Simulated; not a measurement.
# Tc(0001) + 2 layers Re(0001) / 5.0 Å vacuum / Tc(0001) under bias

Aim: the current through Tc(0001) + 2 layers Re(0001) / 5.0 Å vacuum / Tc(0001) against voltage, with the density solved under bias.

Program: an electronic-structure code. Level of theory: plane-wave DFT, PBE, PAW files; density and current solved under bias between two reservoirs (Landauer), atoms on ideal sites; PAW set dft+soft_1. Results are calculated unless marked as measured.

**1. The starting structure**

The cell holds 26 atoms: 24 Tc and 2 Re. Its edges and angles: a = 2.740 Å, b = 2.740 Å, c = 71.872 Å, α = 90.0°, β = 90.0°, γ = 120.0°. It derives from Tc and Re. Regions: left lead, 14 atoms (12 Tc and 2 Re); right lead, 12 atoms (12 Tc). Vacuum lies along c.

**2. Under bias**

The density is solved on a 8×8 mesh with one point along the slab's normal, since vacuum closes the cell; the transmission takes a finer 18×18 mesh, because tunnelling weighs small parts of the zone. The current is taken at 300 K, and the energy step of 0.036 eV resolves that Fermi function; the density is filled with the wider smearing of 0.1 eV, which the coarser mesh needs. The outer part of each lead acts as a reservoir. Both signs of the bias are run because the two electrodes differ.

input.yaml

```yaml
crystal:
  lattice:
    - [2.74, 0.0, 0.0]
    - [-1.37, 2.3729096064, 0.0]
    - [0.0, 0.0, 71.8721075894]
  atoms:
    - { symbol: Tc, position: [0.3333333333, 0.6666666667, 0.0973952237] }
    - { symbol: Tc, position: [0.6666666667, 0.3333333333, 0.1279912376] }
    - { symbol: Tc, position: [0.3333333333, 0.6666666667, 0.1585872515] }
    - { symbol: Tc, position: [0.6666666667, 0.3333333333, 0.1891832653] }
    - { symbol: Tc, position: [0.3333333333, 0.6666666667, 0.2197792792] }
    - { symbol: Tc, position: [0.6666666667, 0.3333333333, 0.2503752931] }
    - { symbol: Tc, position: [0.3333333333, 0.6666666667, 0.2809713069] }
    - { symbol: Tc, position: [0.6666666667, 0.3333333333, 0.3115673208] }
    - { symbol: Tc, position: [0.3333333333, 0.6666666667, 0.3421633346] }
    - { symbol: Tc, position: [0.6666666667, 0.3333333333, 0.3727593485] }
    - { symbol: Tc, position: [0.3333333333, 0.6666666667, 0.4033553624] }
    - { symbol: Tc, position: [0.6666666667, 0.3333333333, 0.4339513762] }
    - { symbol: Re, position: [0.3333333333, 0.6666666667, 0.4649931244] }
    - { symbol: Re, position: [0.6666666667, 0.3333333333, 0.4964806068] }
    - { symbol: Tc, position: [0.6666666667, 0.3333333333, 0.5660486238] }
    - { symbol: Tc, position: [0.3333333333, 0.6666666667, 0.5966446376] }
    - { symbol: Tc, position: [0.6666666667, 0.3333333333, 0.6272406515] }
    - { symbol: Tc, position: [0.3333333333, 0.6666666667, 0.6578366654] }
    - { symbol: Tc, position: [0.6666666667, 0.3333333333, 0.6884326792] }
    - { symbol: Tc, position: [0.3333333333, 0.6666666667, 0.7190286931] }
    - { symbol: Tc, position: [0.6666666667, 0.3333333333, 0.7496247069] }
    - { symbol: Tc, position: [0.3333333333, 0.6666666667, 0.7802207208] }
    - { symbol: Tc, position: [0.6666666667, 0.3333333333, 0.8108167347] }
    - { symbol: Tc, position: [0.3333333333, 0.6666666667, 0.8414127485] }
    - { symbol: Tc, position: [0.6666666667, 0.3333333333, 0.8720087624] }
    - { symbol: Tc, position: [0.3333333333, 0.6666666667, 0.9026047763] }
kpoints:
  mp_grid: { grid: [8, 8, 1] }
hamiltonian:
  xc: pbe
  pseudopotentials: { kind: paw, paw: { Re: "soft_1/Re.paw" } }
scf:
  occupations: { method: fermi_dirac, width: 0.1 }
  max_iter: 80
output:
  current_voltage:
    leads: [[5, 7], [19, 21]]
    bias: [0.5, -0.5, 1.0, -1.0]
    kmesh: [18, 18]
    de: 0.036
    electrode_ends: [13, 14]
  write_potential: true
  write_density: true
  volumetric_format: npy
  elf: true
```

On the command line:

```
$ dft run input.yaml --threads 4 --pin off --max-ram 15360MiB --backend cpu --events-out ev --progress --plain --runs-dir out
```

Numbers of over 12 decimals in the logs are rounded to 6 here.

The program printed:

```text
Engine: dft, aarch64-unknown-linux-gnu
Pseudopotentials: kind: paw
Pseudopotential: Tc, paw, valence charge 15, recommended cutoff 500 eV (normal), Tc.paw
Pseudopotential: Re, paw, valence charge 15, recommended cutoff 420 eV (normal), soft_1/Re.paw
Functional definition: PBE
  parameter kappa = 0.804
  parameter beta = 0.066725
  exchange = pbe_x(kappa = kappa, mu = beta*pi^2/3)
  correlation = pbe_c(beta = beta)
Crystal: 26 atoms, lattice volume = 467.296 Å³
Basis set: ecut = 500 eV, 11531 PW (Γ)
Bands: 234, of which v1, the nominal top of the filled ones, is band 195 counted from 1 (194 counted from 0)
Symmetry: 6 space group operations
Space group: P3m1 (ITA 156), of the structure as read, at distance tolerance 7.8e-5 Å
k-points: 10 of 64 (time reversal used)
Non-local potential: Tc, projectors of the file, l = 0: 3, l = 1: 3, l = 2: 2, l = 3: 2
Non-local potential: Re, projectors of the file, l = 0: 3, l = 1: 2, l = 2: 2, l = 3: 1
PAW form: soft (Blöchl's): semilocal exchange-correlation on the pseudo side does not see the compensation charge
PAW one-centre angular grid: Tc, 590 points (default); XC on 64 Gauss nodes
PAW one-centre angular grid: Re, 590 points (default); XC on 64 Gauss nodes
Initial wavefunctions: pseudopotential atomic-orbital guess
Functional: x = pbe(κ = 0.804, μ = 0.219515), c = pbe(β = 0.066725)
SCF iter   1: F=—  HF=-151300.703843 eV  |F-HF|=—  |Δ(HF+E_count)|=         —  Δρ=7.25e-2  dr2=1.78e3  ethr=3.10e-3  ⟨swp⟩=7.1  Hψ=9202  notcnv=0
preconditioner: auto → LDOS  [metal: Δε(μ)=0.016 eV  Ē_g=4.699 eV  σ=0.100 eV  W_gap=0.04  n_scr=60 (ndim 8)  ℏωp=23.2 eV  f_vac=0.169  D(μ)=22.27/eV (n_scr^D=240)  β→1.0]
SCF iter   2: F=—  HF=-151291.836022 eV  |F-HF|=—  |Δ(HF+E_count)|=    8.87e0  Δρ=4.21e-2  dr2=2.15e2  ethr=3.10e-3  ⟨swp⟩=3.6  Hψ=5879  notcnv=0  defer=18
SCF iter   3: F=—  HF=-151288.116713 eV  |F-HF|=—  |Δ(HF+E_count)|=    3.72e0  Δρ=1.10e-2  dr2=4.30e0  ethr=3.10e-3  ⟨swp⟩=3.4  Hψ=5237  notcnv=0  defer=10
SCF iter   4: F=—  HF=-151287.957878 eV  |F-HF|=—  |Δ(HF+E_count)|=   1.59e-1  Δρ=3.92e-3  dr2=6.17e-1  ethr=1.10e-3  ⟨swp⟩=2.6  Hψ=4533  notcnv=0  defer=10
SCF iter   5: F=—  HF=-151287.929892 eV  |F-HF|=—  |Δ(HF+E_count)|=   2.80e-2  Δρ=1.50e-3  dr2=9.75e-2  ethr=1.58e-4  ⟨swp⟩=2.8  Hψ=4350  notcnv=0  defer=10
SCF iter   6: F=—  HF=-151287.927444 eV  |F-HF|=—  |Δ(HF+E_count)|=   2.45e-3  Δρ=4.84e-4  dr2=2.83e-3  ethr=2.50e-5  ⟨swp⟩=2.4  Hψ=3452  notcnv=0  defer=11
SCF iter   7: F=—  HF=-151287.927434 eV  |F-HF|=—  |Δ(HF+E_count)|=   1.00e-5  Δρ=1.33e-4  dr2=5.92e-4  ethr=7.27e-7  ⟨swp⟩=3.0  Hψ=4029  notcnv=0  defer=11
SCF iter   8: F=—  HF=-151287.927454 eV  |F-HF|=—  |Δ(HF+E_count)|=   1.94e-5  Δρ=4.14e-5  dr2=4.02e-5  ethr=1.52e-7  ⟨swp⟩=2.0  Hψ=2930  notcnv=0  defer=11
SCF iter   9: F=—  HF=-151287.929220 eV  |F-HF|=—  |Δ(HF+E_count)|=   1.77e-3  Δρ=8.68e-6  dr2=1.42e-6  ethr=1.03e-8  ⟨swp⟩=2.0  Hψ=3447  notcnv=0  defer=11
SCF iter  10: F=—  HF=-151287.929221 eV  |F-HF|=—  |Δ(HF+E_count)|=   1.57e-7  Δρ=3.57e-6  dr2=2.37e-7  ethr=3.64e-10  ⟨swp⟩=2.6  Hψ=3474  notcnv=0  defer=11
SCF iter  11: F=-151287.929221 eV  HF=-151287.929221 eV  |F-HF|=1.03e-8  |Δ(HF+E_count)|=   3.32e-9  Δρ=1.29e-6  dr2=1.47e-8  ethr=2.56e-11  ⟨swp⟩=7.9  Hψ=6785  notcnv=0
SCF 1 converged in 11 iterations: F = -151287.929221 eV  dr2 = 1.47e-8
  greatest PAW one-centre occupation: 1.000 electrons in one spin orbital (limit 2), on the Re atom at site 12 (counted from 0), in its partial waves of l = 0
bias +0 V, iteration  1: dr2 2.70e-1 eV, mean Fermi level 17.0854 eV
bias +0 V, iteration  2: dr2 3.19e-3 eV, mean Fermi level 17.0845 eV
bias +0 V, iteration  3: dr2 7.81e-5 eV, mean Fermi level 17.0864 eV
bias +0 V, iteration  4: dr2 4.97e-6 eV, mean Fermi level 17.0870 eV
bias +0 V, iteration  5: dr2 3.08e-7 eV, mean Fermi level 17.0872 eV
bias +0 V, iteration  6: dr2 3.29e-8 eV, mean Fermi level 17.0872 eV
bias +0.5 V, iteration  1: dr2 1.00e3 eV, mean Fermi level 17.0783 eV
bias +0.5 V, iteration  2: dr2 3.11e1 eV, mean Fermi level 17.0700 eV
bias +0.5 V, iteration  3: dr2 1.31e0 eV, mean Fermi level 17.0727 eV
bias +0.5 V, iteration  4: dr2 1.46e-2 eV, mean Fermi level 17.0733 eV
bias +0.5 V, iteration  5: dr2 1.88e-4 eV, mean Fermi level 17.0733 eV
bias +0.5 V, iteration  6: dr2 3.90e-5 eV, mean Fermi level 17.0733 eV
bias +0.5 V, iteration  7: dr2 4.75e-6 eV, mean Fermi level 17.0733 eV
bias +0.5 V, iteration  8: dr2 2.72e-7 eV, mean Fermi level 17.0733 eV
bias +0.5 V, iteration  9: dr2 6.55e-8 eV, mean Fermi level 17.0733 eV
bias -0.5 V, iteration  1: dr2 1.75e-2 eV, mean Fermi level 17.1022 eV
bias -0.5 V, iteration  2: dr2 6.49e-3 eV, mean Fermi level 17.1043 eV
bias -0.5 V, iteration  3: dr2 3.47e-4 eV, mean Fermi level 17.1045 eV
bias -0.5 V, iteration  4: dr2 2.26e-5 eV, mean Fermi level 17.1048 eV
bias -0.5 V, iteration  5: dr2 7.33e-6 eV, mean Fermi level 17.1049 eV
bias -0.5 V, iteration  6: dr2 3.06e-7 eV, mean Fermi level 17.1050 eV
bias -0.5 V, iteration  7: dr2 7.79e-8 eV, mean Fermi level 17.1050 eV
bias +1 V, iteration  1: dr2 9.70e-1 eV, mean Fermi level 17.0553 eV
bias +1 V, iteration  2: dr2 1.39e-1 eV, mean Fermi level 17.0604 eV
[...]
bias -1 V, iteration  2: dr2 1.76e-1 eV, mean Fermi level 17.1247 eV
bias -1 V, iteration  3: dr2 5.08e-3 eV, mean Fermi level 17.1256 eV
bias -1 V, iteration  4: dr2 1.73e-4 eV, mean Fermi level 17.1261 eV
bias -1 V, iteration  5: dr2 1.51e-4 eV, mean Fermi level 17.1258 eV
bias -1 V, iteration  6: dr2 5.63e-6 eV, mean Fermi level 17.1258 eV
bias -1 V, iteration  7: dr2 1.06e-6 eV, mean Fermi level 17.1259 eV
bias -1 V, iteration  8: dr2 3.14e-7 eV, mean Fermi level 17.1259 eV
bias -1 V, iteration  9: dr2 1.13e-8 eV, mean Fermi level 17.1259 eV
transmission: 194 of 1924 steps passed
transmission: 386 of 1924 steps passed
[...]
transmission: 1924 of 1924 steps passed
WARN: The output density's exchange-correlation potential varies sharply where the density is thin. Do not read a vacuum level from v_tot or v_xc, or from such a field of the output density. On a cell that repeats whose density bears no net charge and no dipole along the vacuum's axis use v_es (v_loc + v_h of the components); under efield.dipole_correction with no amplitude use v_es + v_field, which holds any externa [...]
SCF converged after 11 iterations
Free energy (F): -151287.929221 eV
Harris-Foulkes:  -151287.929221 eV  (|F-HF|=1.03e-8)
Internal energy: -151287.082752 eV  (E = F + TS)
E sigma→0 (E₀):  -151287.505986 eV
Entropy (-TS):   -0.846469 eV (-32.556 meV/atom)
Fermi energy:    17.080527 eV
--- Per-component energies (eV) ---
  E_band       = -3420.629460
  E_kinetic    = 16007.999825
  E_local      = -592915.507511  (includes V_loc(G=0)·N_el)
  E_nonlocal   = 7027.212024
  E_hartree    = 288651.871266
  E_xc         = -6456.732591
  E_vxc        = -7653.421060  (∫ρ·V_xc dr)
  E_paw        = -96087.600811  (= ΣΔE_a)
  E_vpaw       = -3190.701068  (= ΣTr[D̂ρ^β])
  E_aug_tail   = -0.000677  (compensation charges beyond the density's cutoff)
  E_ewald      = 232485.675723
  E_smearing   = -0.846469  (= −TS)
  E_closure    = -0.000000  (closes the sum)
  Σ components = -151287.929221   (vs F -151287.929221, Δ=0.00e0)
--- Band table (eV; the first three rows and the last of 10) ---
  k-point 0: bands = [... 191 lower, 16.0793, 16.0793, 16.0995, 16.1153, 16.1153, 16.1856, 16.1856, 16.1970, ... 35 higher]
  k-point 1: bands = [... 191 lower, 16.2017, 16.2285, 16.2351, 16.2674, 16.3032, 16.3321, 16.3639, 16.4211, ... 35 higher]
  k-point 2: bands = [... 191 lower, 16.5437, 16.5471, 16.6391, 16.6891, 16.8775, 16.8964, 17.1083, 17.1150, ... 35 higher]
  k-point 9: bands = [... 191 lower, 16.9396, 16.9606, 17.0396, 17.0551, 17.2107, 17.2152, 17.4816, 17.5390, ... 35 higher]
--- Current–voltage curve ---
  leads      : [5, 7] from 7.00 to 31.19 and [19, 21] from 40.68 to 64.87 Å, reservoirs outside 22.39 and 49.48
  electrodes : end at 35.68 and 40.68 Å
  density    : 392 bands, filled at a thermal energy of 1.000e-1 eV; current at 300 K
  bias (V)   current (A)   every other point   every other energy   edges, levels   drop (V)   electrons moved   misfit (meV)   iterations
        +0      0.0000e0            0.0000e0             0.0000e0        0.0000e0     +0.000            0.00e0           54.6   6
      +0.5     2.6095e-6           1.3258e-6            2.6221e-6       1.6261e-7     +0.466           4.77e-3           41.5   9
      -0.5    -2.2059e-6          -9.3521e-7           -2.2130e-6       3.7393e-8     -0.464          -4.39e-3           67.7   7
        +1     6.6459e-6           5.1226e-6            6.6364e-6       3.7496e-8     +0.937           1.07e-2           49.1   8
        -1    -4.5068e-6          -3.1465e-6           -4.4983e-6       1.7591e-8     -0.950          -1.21e-2           75.8   9
  At 0 V the conductance is 8.4012e-6 S, 1.2921e14 S/m².
```

Wall time 31 min (4 threads of Arm Neoverse V1, shared host); peak memory 5.9 GiB; 1.8 h of CPU time.

Reading the cycles: dr2 is the Hartree energy of the density residual (eV), the measure of convergence; HF is the Harris–Foulkes estimate of the energy, which meets the free energy F at convergence.

Numbers from this step:

| Property | Result |
| --- | --- |
| free energy | -151287.9292 eV |
| energy at zero smearing | -151287.5060 eV |
| Fermi energy | 17.08 eV |
| conductance at 0 V | 1.29e14 S/m² |
| conductance at 0 V per cell | 0.1084 G₀ |
| current at 0.5 V | 2.61e-6 A |
| voltage drop at 0.5 V | 0.4658 V |
| current at -0.5 V | -2.21e-6 A |
| voltage drop at -0.5 V | -0.4642 V |
| current at 1 V | 6.65e-6 A |
| voltage drop at 1 V | 0.9366 V |
| current at -1 V | -4.51e-6 A |
| voltage drop at -1 V | -0.9504 V |
| cell area | 6.502 Å² |
| I/V at the lowest positive bias, per cell | 0.06736 G₀ |

Cell area 6.502 Å². Current through one cell, I against bias:

| bias (V) | current through one cell, I (μA) |
| --- | --- |
| -1.000 | -4.51 |
| -0.500 | -2.21 |
| 0.000 | 0 |
| 0.500 | 2.61 |
| 1.000 | 6.65 |

Curves for up to five of the biases; the window between the two Fermi levels is ±V/2. The transmission per spin, zone mean by energy, zero at the mean Fermi level; read off at these points:

| energy (eV) | 0 V | 0.5 V | -0.5 V | 1 V | -1 V |
| --- | --- | --- | --- | --- | --- |
| -0.792 | - | - | - | 0.0613 | 0.0781 |
| -0.684 | - | - | - | 0.0499 | 0.0372 |
| -0.576 | - | - | - | 0.0645 | 0.0587 |
| -0.468 | - | 0.0540 | 0.0437 | 0.0667 | 0.0548 |
| -0.324 | - | 0.109 | 0.0765 | 0.123 | 0.0578 |
| -0.216 | 0.0560 | 0.134 | 0.0655 | 0.103 | 0.0495 |
| -0.144 | 0.0994 | 0.0888 | 0.0754 | 0.121 | 0.0562 |
| -0.108 | 0.0990 | 0.0783 | 0.0360 | 0.108 | 0.0918 |
| 0.000 | 0.126 | 0.0290 | 0.0369 | 0.128 | 0.0875 |
| 0.108 | 0.0977 | 0.0473 | 0.0351 | 0.0709 | 0.0595 |
| 0.216 | 0.0687 | 0.0740 | 0.0826 | 0.0569 | 0.0456 |
| 0.324 | - | 0.0741 | 0.0864 | 0.0637 | 0.0531 |
| 0.468 | - | 0.0709 | 0.0606 | 0.0593 | 0.0484 |
| 0.576 | - | - | - | 0.0656 | 0.0760 |
| 0.684 | - | - | - | 0.0532 | 0.0576 |
| 0.792 | - | - | - | 0.0454 | 0.0608 |

Table of open channels of the leads at 0 V, zone mean by energy, zero at the Fermi level:

| energy (eV) | channels left | channels right |
| --- | --- | --- |
| -0.288 | 1.49 | 1.54 |
| -0.252 | 1.60 | 1.60 |
| -0.216 | 1.41 | 1.43 |
| -0.180 | 1.47 | 1.47 |
| -0.144 | 1.51 | 1.49 |
| -0.108 | 1.46 | 1.46 |
| -0.072 | 1.46 | 1.47 |
| -0.036 | 1.51 | 1.51 |
| 0.000 | 1.49 | 1.51 |
| 0.036 | 1.51 | 1.51 |
| 0.072 | 1.54 | 1.56 |
| 0.108 | 1.56 | 1.49 |
| 0.144 | 1.40 | 1.40 |
| 0.180 | 1.54 | 1.47 |
| 0.216 | 1.41 | 1.41 |
| 0.252 | 1.43 | 1.45 |
| 0.288 | 1.45 | 1.38 |

Table of Hartree potential energy less that at 0 V, planar mean by z:

| z (Å) | 0.5 V (eV) | -0.5 V (eV) | 1 V (eV) | -1 V (eV) |
| --- | --- | --- | --- | --- |
| 0.0 | -0.0127 | 0.0153 | -0.0270 | 0.0340 |
| 2.5 | 0.109 | -0.108 | 0.218 | -0.211 |
| 5.0 | 0.220 | -0.220 | 0.444 | -0.433 |
| 7.5 | 0.236 | -0.232 | 0.475 | -0.460 |
| 10.0 | 0.235 | -0.231 | 0.475 | -0.460 |
| 12.5 | 0.234 | -0.231 | 0.473 | -0.459 |
| 15.0 | 0.232 | -0.230 | 0.469 | -0.458 |
| 17.5 | 0.228 | -0.225 | 0.462 | -0.453 |
| 20.0 | 0.226 | -0.223 | 0.455 | -0.450 |
| 22.5 | 0.220 | -0.219 | 0.448 | -0.448 |
| 25.0 | 0.218 | -0.217 | 0.440 | -0.445 |
| 27.5 | 0.210 | -0.211 | 0.430 | -0.440 |
| 30.0 | 0.207 | -0.209 | 0.430 | -0.438 |
| 32.5 | 0.198 | -0.196 | 0.408 | -0.435 |
| 35.0 | 0.211 | -0.198 | 0.429 | -0.445 |
| 37.5 | 0.0526 | -0.124 | 0.101 | -0.268 |
| 40.0 | -0.217 | 0.208 | -0.473 | 0.462 |
| 42.5 | -0.225 | 0.224 | -0.486 | 0.472 |
| 45.0 | -0.235 | 0.239 | -0.481 | 0.491 |
| 47.5 | -0.239 | 0.238 | -0.493 | 0.497 |
| 50.0 | -0.251 | 0.252 | -0.496 | 0.512 |
| 52.5 | -0.251 | 0.253 | -0.500 | 0.516 |
| 55.0 | -0.257 | 0.262 | -0.510 | 0.529 |
| 57.5 | -0.261 | 0.265 | -0.518 | 0.534 |
| 60.0 | -0.264 | 0.268 | -0.523 | 0.539 |
| 62.5 | -0.264 | 0.268 | -0.524 | 0.539 |
| 65.0 | -0.264 | 0.268 | -0.524 | 0.539 |
| 67.5 | -0.222 | 0.227 | -0.447 | 0.458 |
| 70.0 | -0.104 | 0.108 | -0.210 | 0.218 |

ELF in the ca plane at fractional y = 0.333, with atoms of Tc and Re within 0.2 Å of it. It is the smooth field of the valence electrons, not physical close to the nuclei.

Ten even steps from '0' (0.03) to '9' (0.72), each cell a mean:
```
33333479843433333379843433335458862110000013
43443697973443443697973554455489894100000015
44443784883444453794783554455487795100000016
33343699963443343599973544355489984110000015
33333367633333333367633433335446742210000112
46433333333246433333334335533433444431001233
57523433343257523433344246533444455531001244
45433334333245433334334334434433433321000223
```
Columns run along c (16.0 Å, from fractional 0.34 to 0.56 of the cell), rows up along a (2.7 Å). Atoms in or near the plane, at fractional coordinates: Tc at (0.37, 0.67), Tc at (0.43, 0.67), Re at (0.50, 0.67).

Valence density in the ca plane at fractional y = 0.333, with atoms of Tc and Re within 0.2 Å of it. It is the smooth field of the valence electrons, not physical close to the nuclei.

Ten even steps from '0' (0.0 e/Å³) to '9' (6.9 e/Å³), each cell a mean:
```
00000135310000000135410000000024420000000000
00000289830000000279830000000148851000000001
00000399940000000289940000000159961000000001
00000279720000000269830000000148841000000001
01000023200001000023210001000013310000000000
12100000000012100000000012100000000000000000
12100000000012100000000012200000000000000000
11100001000011100001000011100001100000000000
```
Columns run along c (16.0 Å, from fractional 0.34 to 0.56 of the cell), rows up along a (2.7 Å). Atoms in or near the plane, at fractional coordinates: Tc at (0.37, 0.67), Tc at (0.43, 0.67), Re at (0.50, 0.67).

Electrostatic potential energy in the ca plane at fractional y = 0.333, with atoms of Tc and Re within 0.2 Å of it. With pseudopotentials it is smooth inside the atoms' cores, unlike the true potential.

Ten even steps from '0' (-93 eV) to '9' (22 eV), each cell a mean:
```
98999854589998999864589998899865568999999998
99999610169999999720058999999753347999999997
99999600058999999600048999999742247999999997
99999720169999999720169999999853357999999998
88899875789988899876689988899976679999999999
87899998999987889998899987789998899999999999
77789999999977789999999976689999999999999999
87899988899987899988899987789988889999999999
```
Columns run along c (16.0 Å, from fractional 0.34 to 0.56 of the cell; values clipped at the 3rd and 97th percentile), rows up along a (2.7 Å). Atoms in or near the plane, at fractional coordinates: Tc at (0.37, 0.67), Tc at (0.43, 0.67), Re at (0.50, 0.67).

The biased cycles converged, and the potential of a lead differs from one period to the next by at most 76 meV, more than the few hundredths of an eV wanted.

By hand: at 1 V the transmission averages 0.0869 per spin between −V/2 and V/2, so I ≈ G0 T V = 7.748×10⁻⁵ S × 0.0869 × 1 V = 6.7e-6 A, against 6.6e-6 A from the program's sum.

**3. Differences of the sweep**

This step: plane-wave DFT, PBE, PAW files; density and current solved under bias between two reservoirs (Landauer), differences of the sweep; PAW set dft+soft_1.

Table of dI/dV by differences by bias:

| bias (V) | dI/dV by differences (G0 a cell) |
| --- | --- |
| -0.750 | 0.0594 |
| -0.250 | 0.0569 |
| 0.250 | 0.0674 |
| 0.750 | 0.104 |

Rectification, by row:

| \|V\| (V) | I(+V) / \|I(-V)\| |
| --- | --- |
| 0.5 | 1.183 |
| 1 | 1.475 |

**4. What came out**

```
conductance at 0 V        : 1.3e14 S/m²
current density at -1 V   : -6.93e13 A/m²
current density at -0.5 V : -3.39e13 A/m²
current density at 0.5 V  : 4.01e13 A/m²
current density at 1 V    : 1.02e14 A/m²
voltage drop at 1 V       : 0.937 V
```

**Reading.** The junction passes 1.0e14 A/m² at 1 V and has a conductance of 1.3e14 S/m² at 0 V. With 0.11 G0 per surface cell the junction lies between tunnelling and contact. 93.7 % of the bias falls between the cuts in the two leads at 1 V, the rest at the reservoirs. The conductance at 0 V is 1.6 times I/V at 0.5 V: the 0 V transmission averaged over ±0.25 eV is 0.088; the step from there to 0.067 is the change of the transmission under bias. The leads' potential fails to repeat by up to 76 meV, more than the few hundredths of an eV wanted. On every other k-point the current differs by up to 58 % (at -0.5 V), so these currents give the order of magnitude alone. Spin-orbit coupling is left out, which matters for Re. Re(0001) is compressed by 0.75 % in plane to fit Tc(0001), at its own atomic volume.

[Logs are printed without paths, hosts, clocks, repeated set-up lines and the standing remarks that a program may print on its own settings, such as how far it seeks lower states.]

[Hosts, paths, dates, database ids (printed as entryN), source tags and the programs' standing remarks are cut or masked in the printed files.]
